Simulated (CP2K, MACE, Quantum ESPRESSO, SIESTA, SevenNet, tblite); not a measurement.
# Counterpoise by hand: twisted Ti2CO2 MXene bilayer, 38.21° (70 atoms), CP2K double zeta, PBE+D3(BJ)

The cell holds 70 atoms (14 C, 28 Ti and 28 O). Recipe: Ti2CO2 MXene (a = 3.03 Å) under Ti2CO2 MXene (a = 3.03 Å), bilayer, commensurate cell of 7 unit cells a layer, twist 38.21 deg; facing planes 2.9 Å apart; 16 Å of vacuum; layers as built, displaced by a Gaussian of 0.01 Å.

Calculated with CP2K 2026.2: PBE+D3(BJ); DZVP-MOLOPT-SR, GTH-PBE potentials, 800 Ry; k-points Γ. All runs use one cell and frozen positions; the face is 55.66 Å².

```
                                              run  free energy (eV)
                                       whole cell        -58831.780
                                 lower part alone        -29415.050
                                 upper part alone        -29415.021
lower part, with the upper part's basis functions        -29415.109
upper part, with the lower part's basis functions        -29415.080
```

**Question.** Find the interaction energy per area with and without counterpoise, and the basis set superposition error of each part.

Worked:

Uncorrected: -58831.780 − (-29415.050) − (-29415.021) = -1.709 eV, or -30.7 meV/Å².

The added functions change the lower part by -29415.109 − (-29415.050) = -0.059 eV and the upper part by -29415.080 − (-29415.021) = -0.059 eV, both downwards, as a larger basis should.

Counterpoise: -58831.780 − (-29415.109) − (-29415.080) = -1.591 eV, or -28.6 meV/Å².

A plane-wave run of the same three cells (Quantum ESPRESSO, PBE+D3(BJ); plane waves, SSSP efficiency, 60/480 Ry; k-points Γ), whose basis doesn't follow the atoms, gives -1.592 eV, or -28.6 meV/Å². The uncorrected value lies 2.1 meV/Å² from it and the corrected one 0.0, on the other side.

Limits: the two programs also differ in potentials, and the geometry isn't a DFT minimum.

Measured cost of this study's runs, whether or not they are used above (PBE+D3(BJ), Ti2CO2, k-mesh 1×1×1), on shared hosts:

| program | run | atoms | basis | hardware | runs | wall time |
| --- | --- | --- | --- | --- | --- | --- |
| Quantum ESPRESSO's pw.x | SCF | 70 | – | 4 MPI ranks of Arm Neoverse V2 | 1 | 9.2 min |
| Quantum ESPRESSO's pw.x | SCF | 35 | – | 4 MPI ranks of Arm Neoverse V2 | 2 | 3.8 to 4.2 min each |

[Logs are printed without paths, hosts, clocks, repeated set-up lines and the standing remarks that a program may print on its own settings, such as how far it seeks lower states.]

[Hosts, paths, dates, database ids (printed as entryN), source tags and the programs' standing remarks are cut or masked in the printed files.]

[This study's Quantum ESPRESSO runs used version 7.5.]
